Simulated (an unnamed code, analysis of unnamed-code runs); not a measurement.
# Can an added electron hop between Mn atoms in Li2MnO3 (C2/m)?

Aim: the energy barrier that a trapped electron meets when it moves from one Mn atom to another one nearby in Li2MnO3 (C2/m). The model is a cell of 96 host atoms.

Program: the unnamed code. Level of theory: plane-wave PAW DFT, PBEsol+U; relaxation of all atoms of a supercell at fixed charge in a uniform background; PAW set soft_1. Results are calculated unless marked as measured.

## Step 1: Set-up

The cell holds 96 atoms: 32 Li, 16 Mn and 48 O. Cell: a = 11.765 Å, b = 10.274 Å, c = 11.765 Å, α = 127.4°, β = 87.1°, γ = 126.5°. It derives from Li2MnO3 (space group C2/m). Nearest the centre at fractional (0.125, 0.125, 0.250): O67 at 1.27 Å, O87 at 1.27 Å, Mn33 at 1.42 Å, Mn41 at 1.42 Å, O74 at 2.44 Å, O89 at 2.44 Å, O49 at 2.44 Å, O57 at 2.44 Å.

Hubbard terms: Mn d 5.0 eV. They were chosen, not fitted, to curb self-interaction in the shells named, the trial site's among them. The two sites are Mn41 and Mn33. The cell's shortest repeat is 9.9 Å. The host's moments were started ferromagnetic, high spin; both sites carry the same spin direction.

## Step 2: The cell without the carrier

The neutral cell is relaxed first, from small random displacements, so that bond lengths and moments with the carrier can be set beside those of a relaxed cell without it.

File neutral.relax/input.yaml:

```yaml
crystal:
  lattice:
    - [-6.59624373, 8.52410623, 4.71522419]
    - [3.26296285, -8.52410623, 4.71677358]
    - [6.59624373, 8.52410623, -4.71522419]
  atoms:
    - { symbol: Li, position: [0.0, 0.25, 0.25] }
    - { symbol: Li, position: [0.0, 0.75, 0.75] }
    - { symbol: Li, position: [0.25, 0.0, 0.25] }
    - { symbol: Li, position: [0.25, 0.5, 0.75] }
[... 4 atom lines left out ...]
    - { symbol: Li, position: [0.0, 0.0, 0.5] }
    - { symbol: Li, position: [0.0, 0.5, 0.0] }
    - { symbol: Li, position: [0.25, 0.25, 0.0] }
    - { symbol: Li, position: [0.25, 0.75, 0.5] }
[... 1 atom line left out ...]
    - { symbol: Li, position: [0.5, 0.5, 0.5] }
[... 1 atom line left out ...]
    - { symbol: Li, position: [0.75, 0.75, 0.0] }
[... 1 atom line left out ...]
    - { symbol: Li, position: [0.080618, 0.75, 0.330618] }
[... 1 atom line left out ...]
    - { symbol: Li, position: [0.330618, 0.5, 0.330618] }
[... 2 atom lines left out ...]
    - { symbol: Li, position: [0.830618, 0.0, 0.330618] }
    - { symbol: Li, position: [0.830618, 0.5, 0.830618] }
[... 1 atom line left out ...]
    - { symbol: Li, position: [0.169382, 0.5, 0.169382] }
    - { symbol: Li, position: [0.419382, 0.25, 0.169382] }
    - { symbol: Li, position: [0.419382, 0.75, 0.669382] }
[... 3 atom lines left out ...]
    - { symbol: Li, position: [0.919382, 0.75, 0.169382] }
    - { symbol: Mn, position: [0.08355, 0.0, 0.08355], spin: 3.0 }
    - { symbol: Mn, position: [0.08355, 0.5, 0.58355], spin: 3.0 }
    - { symbol: Mn, position: [0.33355, 0.25, 0.58355], spin: 3.0 }
[... 5 atom lines left out ...]
    - { symbol: Mn, position: [0.16645, 0.25, 0.41645], spin: 3.0 }
    - { symbol: Mn, position: [0.16645, 0.75, 0.91645], spin: 3.0 }
[... 4 atom lines left out ...]
    - { symbol: Mn, position: [0.91645, 0.0, 0.91645], spin: 3.0 }
[... 1 atom line left out ...]
    - { symbol: O, position: [0.113951, 0.223895, 0.109944] }
[... 1 atom line left out ...]
    - { symbol: O, position: [0.363951, 0.473895, 0.609944] }
    - { symbol: O, position: [0.363951, 0.973895, 0.109944] }
[... 4 atom lines left out ...]
    - { symbol: O, position: [0.136049, 0.026105, 0.390056] }
[... 4 atom lines left out ...]
    - { symbol: O, position: [0.636049, 0.526105, 0.390056] }
    - { symbol: O, position: [0.886049, 0.276105, 0.390056] }
    - { symbol: O, position: [0.886049, 0.776105, 0.890056] }
    - { symbol: O, position: [0.023176, 0.489273, 0.287788] }
[... 1 atom line left out ...]
    - { symbol: O, position: [0.273176, 0.239273, 0.287788] }
[... 4 atom lines left out ...]
    - { symbol: O, position: [0.773176, 0.739273, 0.287788] }
    - { symbol: O, position: [0.048515, 0.260727, 0.533903] }
    - { symbol: O, position: [0.048515, 0.760727, 0.033903] }
[... 3 atom lines left out ...]
    - { symbol: O, position: [0.548515, 0.760727, 0.533903] }
    - { symbol: O, position: [0.798515, 0.010727, 0.033903] }
[... 2 atom lines left out ...]
    - { symbol: O, position: [0.226824, 0.760727, 0.212212] }
[... 1 atom line left out ...]
    - { symbol: O, position: [0.476824, 0.510727, 0.212212] }
[... 2 atom lines left out ...]
    - { symbol: O, position: [0.976824, 0.010727, 0.212212] }
[... 1 atom line left out ...]
    - { symbol: O, position: [0.201485, 0.489273, 0.466097] }
    - { symbol: O, position: [0.201485, 0.989273, 0.966097] }
    - { symbol: O, position: [0.451485, 0.239273, 0.466097] }
[... 1 atom line left out ...]
    - { symbol: O, position: [0.701485, 0.489273, 0.966097] }
[... 2 atom lines left out ...]
    - { symbol: O, position: [0.951485, 0.739273, 0.466097] }
basis:
  ecutwfc: 420
  xc_grid: 2
hamiltonian:
  xc: pbesol
  hubbard:
    sites: [{ species: Mn, l: d, u_eff: 5.0 }]
    projectors: ortho-atomic
  pseudopotentials: { kind: paw, paw: { folder: soft_1 }, xc_functional: pbe }
kpoints:
  mp_grid: { grid: [1, 1, 1] }
magnetization:
  spin_polarized: true
  initial_magnetization: 48
  spin_locking: { lock_magnetization: hard }
scf:
  occupations: { method: fermi_dirac, width: 0.01 }
  max_iter: 120
  lower_state_search: "off"
output:
  forces: true
relax:
  f_tol: 0.02
  max_steps: 70
  random_displacement: { amplitude: 0.04, seed: 3964 }
checkpoint:
  write: "../neutral.relax.run"
  compress: false
  write_wavefunctions: true
  write_every: 100000
```

Command:

```bash
$ dft run input.yaml --threads 8 --pin off --max-ram 18841MiB --backend cpu --events-out ev --progress --plain --runs-dir out
```

Numbers of over 12 decimals in the logs are rounded to 6 here.

Log:

```text
[... repeated set-up lines and file paths are left out, and long positions are rounded to six places ...]
Engine: dft, aarch64-unknown-linux-gnu
Pseudopotentials: kind: paw
Pseudopotential: Li, paw, valence charge 3, recommended cutoff 420 eV (normal), soft_1/Li.paw
Pseudopotential: Mn, paw, valence charge 15, recommended cutoff 420 eV (normal), soft_1/Mn.paw
Pseudopotential: O, paw, valence charge 6, recommended cutoff 420 eV (normal), soft_1/O.paw
Functional definition: PBEsol
  exchange = pbesol_x
  correlation = pbesol_c
Crystal: 96 atoms, lattice volume = 792.718 Å³
Basis set: ecut = 420 eV, 15497 PW (Γ), exchange–correlation on 160×144×160 points (8 copies of the dense FFT grid, shifted against one another)
Bands: 432, of which v1, the nominal top of the filled ones, is band 312 counted from 1 (311 counted from 0)
Symmetry: 1 space group operations
k-points: 1
Non-local potential: Li, projectors of the file, l = 0: 3, l = 1: 2, l = 2: 1
Non-local potential: Mn, projectors of the file, l = 0: 3, l = 1: 2, l = 2: 3, l = 3: 1
Non-local potential: O, projectors of the file, l = 0: 2, l = 1: 2, l = 2: 1
PAW form: soft (Blöchl's): semilocal exchange-correlation on the pseudo side does not see the compensation charge
PAW frozen core: Mn, regenerated for the run's functional, and the local potential with it (the file was generated under x = pbe(κ = 0.804, μ = 0.219515), c = pbe(β = 0.066725))
PAW frozen core: O, regenerated for the run's functional, and the local potential with it (the file was generated under x = pbe(κ = 0.804, μ = 0.219515), c = pbe(β = 0.066725))
[...]
atom  57  O      0.00021938    -0.00064237     0.00035847
  [... 9 atoms left out ...]
  atom  67  O     -0.00069959     0.00103437     0.00195903
  [... 6 atoms left out ...]
  atom  74  O     -0.00094522    -0.00091666     0.00105173
  [... 12 atoms left out ...]
  atom  87  O      0.00089195     0.00030282    -0.00101703
  [... 1 atom left out ...]
  atom  89  O      0.00045913     0.00068877    -0.00007654
  [... 7 atoms left out ...]
  max |Σ_I F_I| component: 3.93e-5 eV/Å
--- Band table (eV) ---
  k-point 0 ↑: bands = ["-73.7101", "-73.7084", "-73.7081", "-73.7054", [... 424 left out ...] "20.9089", "21.0725", "21.0730", "21.0898"]
  k-point 0 ↓: bands = ["-70.1520", "-70.1501", "-70.1498", "-70.1466", [... 424 left out ...] "21.0954", "21.1657", "21.2732", "21.2734"]
Occupation matrices written to <dir>
--- Relaxed structure (4 steps of the walk, 4 accepted, 0 SCFs on fresh bases) ---
  F+E_penalty+E_count = -95337.55759027 eV   max|allowed force component| = 3.039e-3 eV/Å
  atoms:
    - { symbol: Li, position: [-6.041574962086255e-5, 0.249697, 0.249872] }
    - { symbol: Li, position: [-8.351866281458896e-5, 0.749730, 0.749878] }
    - { symbol: Li, position: [0.249902, -0.000308, 0.249853] }
[...]
- { symbol: Mn, position: [0.083427, -0.000299, 0.083358] }
[...]
- { symbol: Mn, position: [0.166431, 0.249718, 0.416348] }
[...]
- { symbol: O, position: [0.114193, 0.224444, 0.110318] }
[...]
- { symbol: O, position: [0.135670, 0.024981, 0.389392] }
    [... 9 atoms left out ...]
    - { symbol: O, position: [0.273861, 0.239494, 0.287898] }
    [... 6 atoms left out ...]
    - { symbol: O, position: [0.048187, 0.759918, 0.034024] }
    [... 12 atoms left out ...]
    - { symbol: O, position: [0.975981, 0.009917, 0.211793] }
    [... 1 atom left out ...]
    - { symbol: O, position: [0.201653, 0.489488, 0.465684] }
    [... 7 atoms left out ...]
[key lines of the parts left out:]
SCF converged after 9 iterations
Magnetization: 48.0000 μB (336.0000 up, 288.0000 down)
Free energy (F): -95337.557590 eV
Fermi energy:    8.354504 (↑ 8.354504, ↓ 8.970423) eV
```

Elapsed: 47 s, on 8 threads of Arm Neoverse V2, shared host; peak memory 2.5 GiB; 5.9 min of CPU time.

The largest displacement from an ideal site is 0.007 Å.

## Step 3: The electron on the first site

The nearest neighbour or neighbours of the site start displaced and the site's starting moment is changed by the carrier's spin, since a carrier doesn't trap itself in the undistorted lattice.

File A.relax/input.yaml:

```yaml
crystal:
  lattice:
    - [-6.59624373, 8.52410623, 4.71522419]
    - [3.26296285, -8.52410623, 4.71677358]
    - [6.59624373, 8.52410623, -4.71522419]
  atoms:
    - { symbol: Li, position: [-6.0e-05, 0.249697, 0.249872] }
    - { symbol: Li, position: [-8.4e-05, 0.74973, 0.749878] }
    - { symbol: Li, position: [0.249902, -0.000308, 0.249853] }
    - { symbol: Li, position: [0.249923, 0.499699, 0.749851] }
[... 4 atom lines left out ...]
    - { symbol: Li, position: [-3.0e-05, -0.00027, 0.499887] }
    - { symbol: Li, position: [-3.1e-05, 0.499826, -9.9e-05] }
    - { symbol: Li, position: [0.24996, 0.249746, -0.000109] }
    - { symbol: Li, position: [0.249949, 0.749855, 0.499957] }
[... 1 atom line left out ...]
    - { symbol: Li, position: [0.499917, 0.499787, 0.499857] }
[... 1 atom line left out ...]
    - { symbol: Li, position: [0.749902, 0.749612, -0.000195] }
[... 1 atom line left out ...]
    - { symbol: Li, position: [0.080515, 0.7497, 0.33044] }
[... 1 atom line left out ...]
    - { symbol: Li, position: [0.330486, 0.499785, 0.33048] }
[... 2 atom lines left out ...]
    - { symbol: Li, position: [0.830524, -0.000316, 0.330401] }
    - { symbol: Li, position: [0.830511, 0.499714, 0.830444] }
[... 1 atom line left out ...]
    - { symbol: Li, position: [0.169324, 0.49976, 0.169342] }
    - { symbol: Li, position: [0.419323, 0.249739, 0.169304] }
    - { symbol: Li, position: [0.419325, 0.749741, 0.669322] }
[... 3 atom lines left out ...]
    - { symbol: Li, position: [0.919347, 0.749725, 0.169264] }
    - { symbol: Mn, position: [0.083427, -0.000299, 0.083358], spin: 3.0 }
    - { symbol: Mn, position: [0.083408, 0.499669, 0.583339], spin: 3.0 }
    - { symbol: Mn, position: [0.333454, 0.249739, 0.583371], spin: 3.0 }
[... 5 atom lines left out ...]
    - { symbol: Mn, position: [0.166431, 0.249718, 0.416348], spin: 4.0 }
    - { symbol: Mn, position: [0.166426, 0.74971, 0.916341], spin: 3.0 }
[... 4 atom lines left out ...]
    - { symbol: Mn, position: [0.916432, -0.000268, 0.91636], spin: 3.0 }
[... 1 atom line left out ...]
    - { symbol: O, position: [0.114193, 0.224444, 0.110318] }
[... 1 atom line left out ...]
    - { symbol: O, position: [0.376521, 0.488417, 0.622399] }
    - { symbol: O, position: [0.364184, 0.974441, 0.110319] }
[... 4 atom lines left out ...]
    - { symbol: O, position: [0.133788, 0.011015, 0.387748] }
[... 4 atom lines left out ...]
    - { symbol: O, position: [0.635659, 0.524981, 0.389396] }
    - { symbol: O, position: [0.885633, 0.274934, 0.389359] }
    - { symbol: O, position: [0.885652, 0.774974, 0.889379] }
    - { symbol: O, position: [0.023864, 0.489475, 0.287914] }
[... 1 atom line left out ...]
    - { symbol: O, position: [0.280614, 0.238858, 0.279805] }
[... 4 atom lines left out ...]
    - { symbol: O, position: [0.773883, 0.739504, 0.287902] }
    - { symbol: O, position: [0.040726, 0.260543, 0.541393] }
    - { symbol: O, position: [0.048187, 0.759918, 0.034024] }
[... 3 atom lines left out ...]
    - { symbol: O, position: [0.548212, 0.759947, 0.534027] }
    - { symbol: O, position: [0.798208, 0.009925, 0.034004] }
[... 2 atom lines left out ...]
    - { symbol: O, position: [0.225992, 0.759941, 0.211823] }
[... 1 atom line left out ...]
    - { symbol: O, position: [0.475996, 0.509957, 0.211826] }
[... 2 atom lines left out ...]
    - { symbol: O, position: [0.964011, -0.005164, 0.198944] }
[... 1 atom line left out ...]
    - { symbol: O, position: [0.203887, 0.50457, 0.468795] }
    - { symbol: O, position: [0.201641, 0.989467, 0.965673] }
    - { symbol: O, position: [0.451675, 0.239508, 0.465693] }
[... 1 atom line left out ...]
    - { symbol: O, position: [0.701647, 0.489469, 0.965694] }
[... 2 atom lines left out ...]
    - { symbol: O, position: [0.951665, 0.739484, 0.465692] }
total_charge: -1
basis:
  ecutwfc: 420
  xc_grid: 2
hamiltonian:
  xc: pbesol
  hubbard:
    sites: [{ species: Mn, l: d, u_eff: 5.0 }]
    projectors: ortho-atomic
  pseudopotentials: { kind: paw, paw: { folder: soft_1 }, xc_functional: pbe }
kpoints:
  mp_grid: { grid: [1, 1, 1] }
magnetization:
  spin_polarized: true
  initial_magnetization: 49
  spin_locking: { lock_magnetization: hard }
scf:
  occupations: { method: fermi_dirac, width: 0.01 }
  max_iter: 120
  lower_state_search: "off"
output:
  forces: true
relax:
  f_tol: 0.015
  max_steps: 70
  escape_saddle: false
checkpoint:
  write: "../A.relax.run"
  compress: false
  write_wavefunctions: true
  write_every: 100000
```

Log:

```text
[...]
Crystal: 96 atoms, lattice volume = 792.718 Å³
Basis set: ecut = 420 eV, 15497 PW (Γ), exchange–correlation on 160×144×160 points (8 copies of the dense FFT grid, shifted against one another)
Bands: 433, of which v1, the nominal top of the filled ones, is band 313 counted from 1 (312 counted from 0)
Symmetry: 1 space group operations
[...]
k-points: 1
[...]
Starting moments: Σ|m| = 49 μB on 16 of 96 sites
[...]
SCF iter   1: F=—  HF=-95352.884874 eV  |F-HF|=—  |Δ(HF+E_count)|=         —  Δρ=1.33e-1 (↑1.33e-1 ↓1.04e-1)  dr2=4.34e2  dr2_m=4.08e0  M=49.000 μB ∫|m|=55.039 μB  β_m=0.30  ethr=3.10e-3  ⟨swp⟩=5.0  Hψ=2759  notcnv=0  defer=94
[...]
SCF iter  18: F=-95328.104652 eV  HF=-95328.104656 eV  |F-HF|=3.83e-6  |Δ(HF+E_count)|=   5.07e-7  Δρ=1.73e-5 (↑1.73e-5 ↓9.37e-6)  dr2=4.24e-6  dr2_m=3.14e-7  M=49.000 μB ∫|m|=58.342 μB  ethr=9.00e-10  ⟨swp⟩=3.0  Hψ=2025  notcnv=0
SCF 1 converged in 18 iterations: F = -95328.104652 eV  dr2 = 4.24e-6
[...]
relax step   1: F+E_penalty+E_count = -95328.10465173 eV  Δ(F+E_penalty+E_count) = +0.000e0 eV  max|allowed force component| = 1.200e0 eV/Å  Δτ_max = 0.0000 Å  (18 SCF iters, dr2 threshold 5.63e-6 eV, accepted)
[...]
relax step   2: F+E_penalty+E_count = -95328.31032346 eV  Δ(F+E_penalty+E_count) = -2.057e-1 eV  max|allowed force component| = 7.072e-1 eV/Å  Δτ_max = 0.0580 Å  (7 SCF iters, dr2 threshold 9.00e-5 eV, accepted)
relax step   3: F+E_penalty+E_count = -95328.39158969 eV  Δ(F+E_penalty+E_count) = -8.127e-2 eV  max|allowed force component| = 1.738e-1 eV/Å  Δτ_max = 0.0747 Å  (7 SCF iters, dr2 threshold 3.13e-5 eV, accepted)
relax step   4: F+E_penalty+E_count = -95328.39709113 eV  Δ(F+E_penalty+E_count) = -5.501e-3 eV  max|allowed force component| = 3.439e-2 eV/Å  Δτ_max = 0.0099 Å  (7 SCF iters, dr2 threshold 1.89e-6 eV, accepted)
SCF iter   1: F=—  HF=-95328.398517 eV  |F-HF|=—  |Δ(HF+E_count)|=         —  Δρ=2.71e-4 (↑2.71e-4 ↓1.63e-4)  dr2=1.11e-3  dr2_m=1.02e-4  M=49.000 μB ∫|m|=58.146 μB  β_m=0.30  ethr=2.24e-6  ⟨swp⟩=4.0  Hψ=1838  notcnv=0  defer=181
[...]
SCF iter   9: F=-95328.398243 eV  HF=-95328.398243 eV  |F-HF|=9.68e-9  |Δ(HF+E_count)|=   6.05e-9  Δρ=1.27e-6 (↑1.27e-6 ↓7.82e-7)  dr2=1.68e-8  dr2_m=3.53e-9  M=49.000 μB ∫|m|=58.138 μB  ethr=1.60e-11  ⟨swp⟩=3.0  Hψ=2028  notcnv=0
SCF 5 converged in 9 iterations: F = -95328.398243 eV  dr2 = 1.68e-8
relax step   5: F+E_penalty+E_count = -95328.39824282 eV  Δ(F+E_penalty+E_count) = -1.152e-3 eV  max|allowed force component| = 1.190e-2 eV/Å  Δτ_max = 0.0057 Å  (9 SCF iters, accepted)
NSCF: frozen V_eff on 1 k-points
[...]
SCF converged after 9 iterations
[...]
Magnetization: 49.0000 μB (337.0000 up, 288.0000 down)
Absolute magnetization: 58.3626 μB (∫|ρ↑−ρ↓|, with the PAW one-centre terms)
[...]
Per-site moments (μB) at R_I (Å): [(0.00429588, 0.847103), (0.004807, 0.837096), (0.0044463, 0.836189), [... 93 left out ...]
Free energy (F): -95328.398243 eV
[...]
Internal energy: -95328.398243 eV  (E = F + TS)
E sigma→0 (E₀):  -95328.398243 eV
Fermi energy:    9.094473 (↑ 9.094473, ↓ 8.996137) eV
[...]
--- Forces (eV/Å), atoms counted from 1 ---
  atom   1  Li    -0.00018092    -0.00367509    -0.00015434
  atom   2  Li     0.00004875    -0.00114914    -0.00002536
  atom   3  Li     0.00196332    -0.00141262    -0.00256190
  [... 16 atoms left out ...]
  atom  20  Li     0.00874471     0.00106598    -0.00429796
  [... 11 atoms left out ...]
  atom  32  Li    -0.00411591    -0.00340899    -0.00177448
  atom  33  Mn     0.00058800     0.00496632     0.01044377
  [... 7 atoms left out ...]
  atom  41  Mn     0.00058194    -0.00202118    -0.00002512
  [... 7 atoms left out ...]
  atom  49  O     -0.00218581    -0.00110910    -0.00179177
  [... 17 atoms left out ...]
  atom  67  O      0.00707900    -0.00356635    -0.01189824
  [... 6 atoms left out ...]
  atom  74  O      0.00083398     0.00020374    -0.00067823
  [... 12 atoms left out ...]
  atom  87  O      0.00559491     0.00334755    -0.00290323
  [... 9 atoms left out ...]
  max |Σ_I F_I| component: 2.64e-6 eV/Å
--- Band table (eV) ---
[...]
Occupation matrices written to <dir>
--- Relaxed structure (5 steps of the walk, 5 accepted, 0 SCFs on fresh bases) ---
  F+E_penalty+E_count = -95328.39824282 eV   max|allowed force component| = 1.190e-2 eV/Å
  atoms:
    - { symbol: Li, position: [0.000147, 0.249640, 0.250082] }
    - { symbol: Li, position: [-0.000259, 0.749724, 0.749669] }
    - { symbol: Li, position: [0.247283, -0.000904, 0.252262] }
    [... 16 atoms left out ...]
    - { symbol: Li, position: [0.327661, 0.499884, 0.333059] }
    [... 11 atoms left out ...]
    - { symbol: Li, position: [0.921411, 0.752991, 0.170636] }
    - { symbol: Mn, position: [0.079530, -0.004182, 0.081183] }
    [... 7 atoms left out ...]
    - { symbol: Mn, position: [0.164627, 0.249740, 0.414590] }
    [... 7 atoms left out ...]
    - { symbol: O, position: [0.113089, 0.223480, 0.109224] }
    [... 17 atoms left out ...]
    - { symbol: O, position: [0.271059, 0.236581, 0.285122] }
    [... 6 atoms left out ...]
    - { symbol: O, position: [0.047121, 0.757937, 0.032803] }
    [... 12 atoms left out ...]
    - { symbol: O, position: [0.961898, -0.009184, 0.195503] }
    [... 9 atoms left out ...]
```

The job ended after 61 s (8 threads; peak memory 2.5 GiB; 7.7 min of CPU time).

Step by step:

```csv
step,energy less that of the first step (eV),largest force component (eV/Å)
1,0.0000,1.2000
2,-0.2057,0.7072
3,-0.2869,0.1738
4,-0.2924,0.0344
5,-0.2936,0.0119
```

The atoms that moved most (Å):

```csv
atom,dx,dy,dz,length
O67,0.091,-0.017,-0.081,0.123
O73,-0.090,-0.017,0.081,0.122
Li31,-0.036,-0.010,0.032,0.049
Li27,0.035,-0.010,-0.032,0.049
O69,0.009,0.046,0.000,0.047
O75,-0.009,0.046,0.000,0.047
O64,-0.035,-0.029,0.003,0.045
O50,0.034,-0.028,-0.003,0.045
```

The moves above count from the input, in which the site's nearest neighbours were already displaced; the distances below compare with the cell without the carrier.

Distances from Mn41 without and with the electron:

| atom | without (Å) | with (Å) |
| --- | --- | --- |
| O89 | 1.91 | 2.03 |
| O87 | 1.91 | 2.04 |
| O67 | 1.91 | 1.91 |
| O73 | 1.91 | 1.91 |
| O51 | 1.92 | 2.06 |
| O57 | 1.92 | 2.06 |

The largest changes of the moments are 0.55 μB on Mn41, 0.06 μB on O87 and 0.06 μB on O89. The largest part sits on the chosen site.

(Continued in part 2 of 2.)

[Logs are printed without paths, hosts, clocks, repeated set-up lines and the standing remarks that a program may print on its own settings, such as how far it seeks lower states.]

[Hosts, paths, dates, database ids (printed as entryN), source tags and the programs' standing remarks are cut or masked in the printed files.]
